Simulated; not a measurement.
# Electron–phonon scattering in AlIr in the L11 ordering, part 2 of 4

Each step names its level of theory.

So far. Step 2 (Rough relaxation): The largest force is now zero by symmetry and the largest stress component 0.069 GPa. Step 3 (Relaxing cell and atoms): The largest force is now zero by symmetry and the largest stress component 0.0047 GPa. The relaxed cell has a = 2.804, c = 12.046 Å (conventional setting).

The structure was built from a prototype and need not be the compound's stable phase.

### Step 4. Tight relaxation

Level of this step: DFT LDA, scalar-relativistic, plane waves, PAW.

No force is left; the cell is relaxed once more with another smearing and tight thresholds.

The input, input.yaml:

```yaml
crystal:
  lattice:
    - [3.6401900658, 1.6572235513, 1.6572235513]
    - [1.6572235513, 3.6401900658, 1.6572235513]
    - [1.6572235513, 1.6572235513, 3.6401900658]
  atoms:
    - { symbol: Al, position: [0.0, 0.0, 0.0] }
    - { symbol: Ir, position: [0.5, 0.5, 0.5] }
kpoints:
  mp_grid: { grid: [12, 12, 12] }
hamiltonian:
  xc: lda
scf:
  occupations: { method: methfessel_paxton, width: 0.2 }
output:
  forces: true
  stress: true
  eigenvalues: true
relax:
  adjacent_minimum: "off"
  f_tol: 0.001
  max_steps: 60
  cell: { stress_tol: 0.01 }
```

Run with:

```console
$ dft run input.yaml --threads 4 --pin off --max-ram 8192MiB --backend cpu --events-out ev --progress --plain --runs-dir out
```

Numbers of over 12 decimals in the logs are rounded to 6 here.

Log:

```text
[the first part of the log is left out]
  E_xc         = -308.085350
  E_vxc        = -332.173387  (∫ρ·V_xc dr)
  E_paw        = -9397.180337  (= ΣΔE_a)
  E_vpaw       = -243.027975  (= ΣTr[D̂ρ^β])
  E_aug_tail   = 0.000048  (compensation charges beyond the density's cutoff)
  E_ewald      = -2134.356375
  E_core_change = 0.467319  (= ΣΔE_core)
  E_smearing   = 0.000607  (= −TS)
  E_closure    = 0.000000  (closes the sum)
  Σ components = -12177.508635   (vs F -12177.508635, Δ=0.00e0)
[...]
--- Stress (GPa, compression-positive) ---
       -0.000586      -0.000233      -0.000233
       -0.000233      -0.000586      -0.000233
       -0.000233      -0.000233      -0.000586
  P = ⅓ Tr σ = -0.0006 GPa (-0.006 kbar)
--- Band table (eV; the first three rows and the last of 189) ---
[...]
--- Relaxed structure (3 steps of the walk, 3 accepted, 1 SCFs on fresh bases) ---
[...]
cell:  # Å, volume = 27.3438 Å³
    - [3.640252, 1.657472, 1.657472]
    - [1.657472, 3.640252, 1.657472]
    - [1.657472, 1.657472, 3.640252]
  atoms:
    - { symbol: Al, position: [0, 0, 0] }
    - { symbol: Ir, position: [0.500000, 0.500000, 0.500000] }
```

It took 3.3 s on 4 threads of Arm Neoverse V2, shared host; peak memory 0.37 GiB.

Little changed from the start: no atom moved by 0.005 Å and no cell edge by 0.1 %.

This step gave:

* pressure: -5.86e-4 GPa

The largest force is now zero by symmetry and the largest stress component 5.9e-4 GPa, small enough for phonons.

### Step 5. Lattice stability: q 2×2×2, k 6×6×6

Couplings are defined for a stable lattice alone, so phonons come first.

The input, input.yaml:

```yaml
crystal:
  lattice:
    - [3.6402521571, 1.6574720838, 1.6574720838]
    - [1.6574720838, 3.6402521571, 1.6574720838]
    - [1.6574720838, 1.6574720838, 3.6402521571]
  atoms:
    - { symbol: Al, position: [0.0, 0.0, 0.0] }
    - { symbol: Ir, position: [0.5, 0.5, 0.5] }
kpoints:
  mp_grid: { grid: [6, 6, 6] }
hamiltonian:
  xc: lda
scf:
  occupations: { method: methfessel_paxton, width: 0.2 }
output:
  eigenvalues: true
phonons:
  method: dfpt
  qmesh: [2, 2, 2]
  temperatures: { t_max: 1000, t_step: 50 }
  qpath:
    path:
      - [[0.0, 0.0, 0.0], [0.5, 0.5, 0.5], [0.80624333, 0.19375667, 0.5]]
      - [[0.5, -0.19375667, 0.19375667], [0.5, 0.0, 0.0], [0.0, 0.0, 0.0], [0.34687833, -0.34687833, 0.0]]
      - [[0.65312167, 0.0, 0.34687833], [0.5, 0.0, 0.5], [0.0, 0.0, 0.0]]
    npoints: 10
```

Log:

```text
[...]
Crystal: 2 atoms, lattice volume = 27.344 Å³
Basis set: ecut = 420 eV, 541 PW (Γ), exchange–correlation on 60×60×60 points (8 copies of the dense FFT grid, shifted against one another)
Bands: 14, of which v1, the nominal top of the filled ones, is band 10 counted from 1 (9 counted from 0)
Symmetry: 12 space group operations
k-points: 32 of 216
[...]
SCF iter   1: F=—  HF=-12177.486520 eV  |F-HF|=—  |Δ(HF+E_count)|=         —  Δρ=8.00e-3  dr2=2.39e-2  ethr=1.77e-3  ⟨swp⟩=4.3  Hψ=2117  notcnv=0
[...]
SCF iter   8: F=-12177.482274 eV  HF=-12177.482274 eV  |F-HF|=1.82e-12  |Δ(HF+E_count)|=  1.82e-11  S|Δr|=    0.00e0  Δρ=6.53e-8  dr2=7.16e-13  ethr=1.00e-12  ⟨swp⟩=4.1  Hψ=1907  notcnv=0
SCF 1 converged in 8 iterations: F = -12177.482274 eV  dr2 = 7.16e-13
[...]
SCF iter   1: F=—  HF=-12177.482274 eV  |F-HF|=—  |Δ(HF+E_count)|=         —  Δρ=1.86e-7  dr2=7.25e-12  ethr=1.02e-8  ⟨swp⟩=3.1  Hψ=3408  notcnv=0
eigensolver tolerance schedule: the retry pair's looser diagonalisation over-reported the residual by 281049.11 of it (diagonalisation noise at 12.08 of the residual, at the tolerance the schedule requests for it); recorded, not acted on — ethr = c·dr2/N_el stays at c = 1.0e-1
[...]
SCF iter   2: F=-12177.482274 eV  HF=-12177.482274 eV  |F-HF|=3.64e-12  |Δ(HF+E_count)|=   1.97e-9  S|Δr|=    0.00e0  Δρ=9.95e-8  dr2=2.85e-12  ethr=1.00e-12  ⟨swp⟩=6.0  Hψ=1951  notcnv=0
SCF 2 converged in 2 iterations: F = -12177.482274 eV  dr2 = 2.85e-12
phonons: the bands overlap, so this run is a metal and interpolates without the dipole-dipole term. If the crystal is really an insulator or semiconductor, its LO-TO splitting is missing
NSCF: frozen V_eff on 32 k-points
[...]
DFPT response loops at q = (0, 0, 0) (fractional): preconditioner auto → Kerker (q_TF=auto, 2.590 Å⁻¹) (partly filled bands, converged f_vac=0.000); β = 1.00, the filter's whole step (`scf.mixing.beta` (0.50) is not read by the response loops under this deck's `scf.mixing.preconditioner`; to damp them name `kerker` or `kerker_dos`, under which they read `scf.mixing.beta`, and type it under 1.00, their step now; both keys bind the ground state too); Broyden in place of MSR1
[...]
SCF converged after 8 iterations
Stability not checked: this state was not tested for a lower state beside it, because cold or Methfessel-Paxton smearing, or corrected tetrahedra, fill the levels in a way that the test cannot read (fill_not_monotonic; see scf.lower_state_search)
Free energy (F): -12177.482274 eV
[...]
Internal energy: -12177.480106 eV  (E = F + TS)
E sigma→0 (E₀):  -12177.481732 eV
Entropy (-TS):   -0.002168 eV (-1.084 meV/atom)
Fermi energy:    17.526183 eV
Step filling:    the computed levels leave a gap of 0.0023 eV = 0.0 smearing widths at the electron count; against every level under it full and every level over it empty, smearing changes F+E_penalty+E_count by -3.634 meV and its σ→0 estimate by -3.092 meV
[...]
--- Band table (eV; the first three rows and the last of 32) ---
  k-point 0: bands = [... 6 lower, 14.7358, 14.7358, 16.0652, 16.7419, 16.7419, 22.3444, 30.0478, 30.0478]
  k-point 1: bands = [... 6 lower, 14.0543, 14.4069, 15.5089, 16.4526, 18.6197, 22.6740, 25.9679, 28.9882]
  k-point 2: bands = [... 6 lower, 13.2136, 14.7293, 15.8951, 17.4713, 19.2297, 22.2210, 23.8934, 27.4541]
  k-point 31: bands = [... 6 lower, 13.9187, 14.7274, 14.7274, 16.9163, 16.9163, 25.8802, 29.7116, 29.7116]
--- Phonons (Γ-DFPT): 2 representative perturbations + reference (Σ response iterations 6) ---
  ASR residual: 2.159e-5 → 0.000e0 eV/Å²; symmetrization residual: 1.022e-6 eV/Å²
  ASR residual per site (eV/Å²): 5.62e-6 2.16e-5
  Γ frequencies (cm⁻¹): 0.00 0.00 0.00 191.03 191.03 346.06
--- Phonons (arbitrary-q DFPT): 4 irreducible q on the 2×2×2 mesh ---
  q = [0.0000, 0.0000, 0.0000] (star 1, of the zone-centre solve; hermiticity 3.66e-7, symmetrization 2.94e-13): -0.00 -0.00 0.00 191.03 191.03 346.06
  q = [0.0000, 0.0000, -0.5000] (star 3, 4 solved perturbations in 360 linear systems a pass and spin channel, the states on 112 of 216 k-point pairs; hermiticity 7.43e-8, symmetrization 2.38e-13): 98.99 110.79 172.68 254.63 343.53 352.45
[...]
q = [-0.5000, -0.5000, -0.5000] (star 1, 2 solved perturbations on 68 of 216 k-point pairs; hermiticity 3.55e-13, symmetrization 1.42e-13): 44.44 44.44 133.50 196.75 196.75 368.89
  sum rule: each row above includes the acoustic sum rule's correction from the zone centre's row sums; it moved no ω² by more than (0.24 cm⁻¹)²
  mesh force constants: q→R imaginary residual 2.49e-17; ASR residual 2.159e-5 → 0.000e0 eV/Å²; symmetrization residual 5.329e-15 eV/Å²
  interpolated dispersion: 73 rows × 6 modes
  density of states and harmonic sums: on the 26×26×26 q-mesh, interpolated from the force constants of a 2×2×2 supercell (no non-analytic term)
  largest difference from the sums on the solved wave vectors: F 6.51e-2 eV, S 9.74e-5 and C_V 3.23e-5 eV/K
  zero-point energy: 0.075059 eV/cell   skipped modes (ω ≤ 0): 3   left out of the sums: 2.84e-5 of the cell's modes: C_V's classical limit lies that fraction below 3 k_B per atom; for a crystal, a wire or a layer, F and S can be off by more, and a phonons.interpolated_qmesh denser along its periods is the remedy for the sampling
```

The job ended after 11 s (4 threads; peak memory 0.47 GiB; 41 s of CPU time).

In the SCF lines HF is the Harris–Foulkes energy and dr2 the Hartree energy of the density residual, in eV; the loop may stop once dr2 is under the threshold and the program's other checks hold. Hψ counts applications of the Hamiltonian.

This step gave:

```yaml
zero_point_energy: 0.07506 eV/cell
share_of_imaginary_modes_in_the_plain_interpolation_between_solved_wavevectors: 0
highest_frequency_solved_or_plainly_interpolated: 368.9 cm⁻¹
debye_temperature_second_moment: 422 K
```

Solved on the 2×2×2 mesh alone; all other wavevectors are interpolated. The phonon branches at the labelled points (cm⁻¹):

```
     point  branch 1  branch 2  branch 3  branch 4  branch 5  branch 6
         Γ         0         0         0       191       191       346
   halfway        34        34        97       194       194       357
         T        44        44       134       197       197       369
   halfway        90        96       118       230       291       346
        H2        97       122       146       296       330       333
jump to H0        97       122       146       296       330       333
   halfway        97       118       165       287       332       343
         L        99       111       173       255       344       352
   halfway        74        83       127       223       277       348
         Γ         0         0         0       191       191       346
   halfway        72        97       139       241       294       345
        S0        96       123       149       302       325       335
jump to S2        96       123       149       302       325       335
   halfway        91       121       123       260       326       351
         F        87       106       120       238       324       360
   halfway        69        76       120       218       284       343
         Γ         0         0         0       191       191       346
```

The phonon branches as a text plot (rows in cm⁻¹; labels by their first letter):

```
    361 |  *******                                   ****
    346 |**       ***     ***********************  **    * ******
    330 |            *******    *               ***********
    315 |           *    *                   *** *         *
    300 |               * *      *          *   * *
    284 |          *   *   *                   *   *        *
    269 |         *   *     *     *        *        *
    254 |            *       ****  *         **      *       *
    238 |        *  *            *        * *         *****   *
    223 |       * **              * *    * *               **
    208 |      ***                 ***    *                  ***
    192 |*******                     *****                     **
    177 |                   ****
    161 |                ***    *              ***
    146 |               *        *          ***   **
    131 |    *****    **          *                 *    ***
    115 |   *     **************           *   **********   **
    100 |  *       *************** *      * *** ***** *****
     85 |         **             ** *      * ***     *******  *
     69 | *      *                **     ** *              *** *
     54 |      **                   **    **                 **
     38 |  ****                      *  **                     **
     23 |**                           * *                       *
      8 |*                             *
         Γ    T        H|H    L        Γ         S|S   F        Γ
```

Lowest modes at the softest wavevector of the mesh. The modes at q = (0.500, 0.500, 0.500) (shares of kinetic energy by element, %):

```
mode  frequency (cm⁻¹)  Al %  Ir %
   1              44.4     0   100
   2              44.4     0   100
   3             133.5     0   100
   4             196.8   100     0
   5             196.8   100     0
   6             368.9   100     0
```

Displacements in mode 2 (44.4 cm⁻¹), the largest set to 1, in the home cell (x, y, z of the real part, then of the imaginary part):
```
Al1  0.00  0.00  0.00  0.00  0.00  0.00
Ir2 -1.00  0.57  0.43 -0.02 -0.16  0.18
```

Displacements in mode 6 (368.9 cm⁻¹), the largest set to 1, in the home cell:
```
Al1 1.00 1.00 1.00
Ir2 0.00 0.00 0.00
```

Among the solved wavevectors the lowest mode, translations apart, is 44.4 cm⁻¹, so these are real on this k mesh.

### Step 6. Resistivity: q 2×2×2, k 6×6×6, scattering 12×12×12

A first run on coarse meshes.

input.yaml: that of step 5 with these lines changed.

```diff
@@ -26 +26,5 @@
     npoints: 10
+  electrical_resistivity:
+    mesh: [12, 12, 12]
+    temperatures: [20.0, 50.0, 77.0, 100.0, 150.0, 200.0, 300.0, 400.0, 600.0, 800.0]
+  electron_occupations: "off"
```

Log:

```text
[...]
Crystal: 2 atoms, lattice volume = 27.344 Å³
Basis set: ecut = 420 eV, 541 PW (Γ), exchange–correlation on 60×60×60 points (8 copies of the dense FFT grid, shifted against one another)
Bands: 14, of which v1, the nominal top of the filled ones, is band 10 counted from 1 (9 counted from 0)
Symmetry: 12 space group operations
k-points: 32 of 216
[...]
SCF iter   1: F=—  HF=-12177.486520 eV  |F-HF|=—  |Δ(HF+E_count)|=         —  Δρ=8.00e-3  dr2=2.39e-2  ethr=1.77e-3  ⟨swp⟩=4.3  Hψ=2117  notcnv=0
[...]
SCF iter   8: F=-12177.482274 eV  HF=-12177.482274 eV  |F-HF|=1.82e-12  |Δ(HF+E_count)|=  1.82e-11  S|Δr|=    0.00e0  Δρ=6.53e-8  dr2=7.16e-13  ethr=1.00e-12  ⟨swp⟩=4.1  Hψ=1907  notcnv=0
SCF 1 converged in 8 iterations: F = -12177.482274 eV  dr2 = 7.16e-13
[...]
SCF iter   2: F=-12177.482274 eV  HF=-12177.482274 eV  |F-HF|=3.64e-12  |Δ(HF+E_count)|=   1.97e-9  S|Δr|=    0.00e0  Δρ=9.95e-8  dr2=2.85e-12  ethr=1.00e-12  ⟨swp⟩=6.0  Hψ=1951  notcnv=0
SCF 2 converged in 2 iterations: F = -12177.482274 eV  dr2 = 2.85e-12
[...]
SCF iter   1: F=—  HF=-12177.486520 eV  |F-HF|=—  |Δ(HF+E_count)|=         —  Δρ=8.00e-3  dr2=2.39e-2  ethr=1.77e-3  ⟨swp⟩=4.3  Hψ=2117  notcnv=0
[...]
SCF iter   8: F=-12177.482274 eV  HF=-12177.482274 eV  |F-HF|=0.00e0  |Δ(HF+E_count)|=  1.82e-11  S|Δr|=    0.00e0  Δρ=6.59e-8  dr2=7.49e-13  ethr=1.00e-12  ⟨swp⟩=1.6  Hψ=1150  notcnv=0
SCF 3 converged in 8 iterations: F = -12177.482274 eV  dr2 = 7.49e-13
[...]
SCF converged after 8 iterations
[...]
Free energy (F): -12177.482274 eV
[...]
Internal energy: -12177.480106 eV  (E = F + TS)
E sigma→0 (E₀):  -12177.481732 eV
Entropy (-TS):   -0.002168 eV (-1.084 meV/atom)
Fermi energy:    17.526183 eV
[...]
--- Band table (eV; the first three rows and the last of 32) ---
  k-point 0: bands = [... 6 lower, 14.7358, 14.7358, 16.0652, 16.7419, 16.7419, 22.3444, 30.0478, 30.0478]
  k-point 1: bands = [... 6 lower, 14.0543, 14.4069, 15.5089, 16.4526, 18.6197, 22.6740, 25.9679, 28.9882]
  k-point 2: bands = [... 6 lower, 13.2136, 14.7293, 15.8951, 17.4713, 19.2297, 22.2210, 23.8934, 27.4541]
  k-point 31: bands = [... 6 lower, 13.9187, 14.7274, 14.7274, 16.9163, 16.9163, 25.8802, 29.7116, 29.7116]
[...]
ASR residual: 2.342e-5 → 0.000e0 eV/Å²; symmetrization residual: 1.647e-7 eV/Å²
  ASR residual per site (eV/Å²): 7.63e-6 2.34e-5
  Γ frequencies (cm⁻¹): 0.00 0.00 0.00 191.03 191.03 346.06
--- Phonons (arbitrary-q DFPT): 4 irreducible q on the 2×2×2 mesh ---
[...]
interpolated dispersion: 73 rows × 6 modes
[...]
--- Electrical resistivity: potentials and phonons of a 2×2×2 supercell ---
  scattering by harmonic phonons alone, with no dipole-dipole term; scattering by other electrons, impurities, surfaces and spin disorder is left out, and so is spin–orbit coupling
  the resistivity is that of a variational response, whose dependence on the energy is improved iteratively
  at the Fermi level of each mesh (of a tensor a third of its trace):
           mesh   spin    states/(eV spin)  plasma energy (eV)         λ      λ_tr    ħω_log (meV)
       12×12×12                     0.5037              7.3338    0.5487    0.5985          15.419
          6×6×6                     0.5308              7.5376    0.5919    0.6630          15.228
          3×3×3                     0.6413              8.0813    0.8459    1.0533          14.828
  resistivity on the deck's mesh, µΩ·cm:
     T (K)       trace/3  mesh converged            xx            yy            zz    lowest order   relaxation time
     20.00     1.9971e-2              no     1.9971e-2     1.9971e-2     1.9971e-2       4.7963e-2         2.4778e-2
     50.00     7.8174e-1              no     7.8174e-1     7.8174e-1     7.8174e-1       9.9856e-1         7.4713e-1
     77.00      2.1359e0              no      2.1359e0      2.1359e0      2.1359e0        2.3572e0          1.9246e0
    100.00      3.3804e0              no      3.3804e0      3.3804e0      3.3804e0        3.5833e0          3.0126e0
    150.00      6.0716e0              no      6.0716e0      6.0716e0      6.0716e0        6.2586e0          5.4140e0
    200.00      8.6835e0              no      8.6835e0      8.6835e0      8.6835e0        8.8781e0          7.7696e0
    300.00      1.3705e1              no      1.3705e1      1.3705e1      1.3705e1        1.3953e1          1.2307e1
    400.00      1.8556e1              no      1.8556e1      1.8556e1      1.8556e1        1.8878e1          1.6696e1
    600.00      2.8007e1              no      2.8007e1      2.8007e1      2.8007e1        2.8501e1          2.5253e1
    800.00      3.7272e1              no      3.7272e1      3.7272e1      3.7272e1        3.7959e1          3.3661e1
  mean free path at 20 K (of a tensor a third of its trace): 5453 nm by what each carries, 3803 by the Fermi surface alone
  Hall coefficient in a weak field at 20 K (a third of the trace): -7.502e-11 m³/C (as a tensor it moves by 27.3 % between the two finest meshes); by each state's relaxation time: -6.405e-11 m³/C; by a constant relaxation time: -3.723e-11 m³/C
[...]
the resistivity times a path that all electrons share, by the Fermi surface of the deck's mesh alone (a third of the trace): 7.661e-16 Ω·m²
  not converged in the mesh (λ; λ_tr; the resistivity at 20 K by 11.59 %; the resistivity at 50 K by 2.24 %; the resistivity at 77 K by 6.80 %; the resistivity at 100 K by 8.29 %; the resistivity at 150 K by 9.20 %; the resistivity at 200 K by 9.49 %; the resistivity at 300 K by 9.97 %; the resistivity at 400 K by 10.62 %; the resistivity at 600 K by 11.99 %; the resistivity at 800 K by 13.28 %): between neighbouring [...]
  vibrations of 8 cells: unjudged by the run; compare a larger repeat
  the changes of the potential over all sites missed a rigid shift's by 0.00 % (the site terms' by 0.00 %)
  between the force constants' wavevectors the phonons are obtained by Fourier interpolation alone: phonons.electron_occupations is off
```

It took 45 s on 4 threads; peak memory 0.59 GiB; 2.8 min of CPU time.

This step gave:

| Property | Result |
| --- | --- |
| resistivity at 300 K | 13.7 μΩ cm, mean of the axes |
| coupling constant λ | 0.5487 |
| density of states at the Fermi level | 0.5037 states/eV a spin and cell |
| log mean phonon energy ħω_log | 15.42 meV |
| transport coupling constant λ_tr | 0.5985, 0.5985, 0.5985 (xx, yy, zz) |
| Drude plasma energy | 7.334, 7.334, 7.334 eV (xx, yy, zz) |
| resistivity times mean free path | 7.661, 7.661, 7.661 × 10⁻¹⁶ Ω m² (xx, yy, zz) |
| second-moment phonon energy ħω₂ | 20.94 meV, from the broadened α²F curve |
| coupling λ by branch | 0.138, 0.149, 0.148, 0.03, 0.0667, 0.0176 (branches by rank of frequency) |

The crystal's axes do not lie along x, y and z, so these columns mix them; the principal values at 300 K are 7.99, 16.6 and 16.6 μΩ cm. Resistivity, by row:

```
T (K)  ρ_xx (μΩ cm)     ρ_yy     ρ_zz  ρ by Ziman's lowest order, mean  ρ by relaxation times, mean  within 2 % of the coarser mesh
   20       0.01997  0.01997  0.01997                          0.04796                      0.02478                              no
   50        0.7817   0.7817   0.7817                           0.9986                       0.7471                              no
   77         2.136    2.136    2.136                            2.357                        1.925                              no
  100          3.38     3.38     3.38                            3.583                        3.013                              no
  150         6.072    6.072    6.072                            6.259                        5.414                              no
  200         8.684    8.684    8.684                            8.878                         7.77                              no
  300          13.7     13.7     13.7                            13.95                        12.31                              no
  400         18.56    18.56    18.56                            18.88                         16.7                              no
  600         28.01    28.01    28.01                             28.5                        25.25                              no
  800         37.27    37.27    37.27                            37.96                        33.66                              no
```

The crystal's axes are tilted against x, y and z, so components by x, y and z mix them. By its own test the run is not converged in the mesh. λ = 0.549 and 13.7 μΩ cm at 300 K. The run's own test puts 10 % between its two finest meshes on the component of the resistivity at 300 K that moves most, so it is not converged.

(Continued in part 3 of 4.)

[Logs are printed without paths, hosts, clocks, repeated set-up lines and the standing remarks that a program may print on its own settings, such as how far it seeks lower states.]

[Hosts, paths, dates, database ids (printed as entryN), source tags and the programs' standing remarks are cut or masked in the printed files.]
